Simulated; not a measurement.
The compound is MnS2 (1T sheet).

The cell holds 3 atoms: 1 Mn and 2 S. Cell: a = 2.984 Å, b = 2.984 Å, c = 29.382 Å, α = 90.0°, β = 90.0°, γ = 120.0°. Vacuum lies along c.

```xyz
3
Lattice="0.0000 2.1099 2.1099 2.1099 -2.1099 0.0000 16.9635 16.9635 -16.9635" Properties=species:S:1:pos:R:3
Mn    5.4244    5.4244   -5.4244
S     7.6509    5.5411   -5.5411
S     5.3078    5.3078   -3.1980
```

The structure was relaxed with LDA. The structure was generated from a model, not taken from a measurement. The runs that relaxed it are not among those shown. The program's search for lower electronic states was switched off, so nothing shows that the state found is the lowest. PAW set soft_2, made with PBE.

A constrained-RPA run (non-magnetic LDA; Mn t2g + anion p, bands v8 to c1, 6×6×1 mesh, medium accuracy) builds 9 functions on bands 8.3 eV wide, with 15.0 electrons in the window. The bare on-site interaction is 20.0 eV and the bare J 0.72 eV.

**Question.** What U and J survive the screening?

On the Mn t2g shell, U = 4.19 eV (21 % of the bare value), U′ = 3.08 eV, J = 0.55 eV.

The parent state is non-magnetic and the interaction static (zero frequency); U depends on the window and the orbitals, so it belongs to this model alone. A window that holds the anion p bands defines a model with explicit ligands; its U belongs to that model and is not the U of DFT+U.

The run (SCF and constrained RPA, LDA, MnS2, 3 atoms, k-mesh 9×9×1, cutoff 420 eV, screening k-mesh 6×6×1) took 2.1 min on 8 threads of Arm Neoverse V2, shared host.

[Paths, hosts, dates, memory and timing lines, banners, echoed tables and standing remarks are left out of the program output.]

[Logs are printed without paths, hosts, clocks, repeated set-up lines and the standing remarks that a program may print on its own settings, such as how far it seeks lower states.]

[Runs of the session that timed out or met a known fault of the program may be left out.]

[Hosts, paths, dates, database ids (printed as entryN), source tags and the programs' standing remarks are cut or masked in the printed files.]
